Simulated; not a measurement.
Computed results, one entry a study.

```json
{"subject": "A hypothetical structure for CaZnGaH", "lattice_ang": [[4.3398, -0.0, -0.0], [-2.1699, 3.7584, 0.0], [-0.0, -0.0, 4.165]], "atoms": [["Ga", 0.3333, 0.6667, 0.5441], ["Zn", 1.0, 1.0, 0.5175], ["Ca", 0.6667, 0.3333, 0.037], ["H", 0.3333, 0.6667, 0.9515]], "method": "DFT, r2SCAN, plane-wave PAW, files of the set soft_1, scalar-relativistic, no spin, cell and ions relaxed at zero pressure; PAW set soft_1 (and 1 further level or step)", "program": "unnamed code", "settings_of_one_run": "cutoff 500 eV, 7×7×6 k-mesh, Fermi-Dirac occupations, smearing width 0.05 eV, PAW set soft 1", "cost": "2 runs, 47 s in all on 4 threads of Intel Xeon Platinum 8259CL at 2.50GHz (Skylake/Cascade Lake), shared host (the runs of this entry)", "notes": "Bands cross the Fermi level, so it is a metal or semimetal at this level.", "results": {"space_group_relaxed": "P3m1", "conventional_cell": "a = 4.340, b = 4.340, c = 4.165 Å; α = 90.0°, β = 90.0°, γ = 120.0°", "volume_per_atom": "16.98 Å³ (guess 18.16)"}}
```

[Logs are printed without paths, hosts, clocks, repeated set-up lines and the standing remarks that a program may print on its own settings, such as how far it seeks lower states.]

[Hosts, paths, dates, database ids (printed as entryN), source tags and the programs' standing remarks are cut or masked in the printed files.]
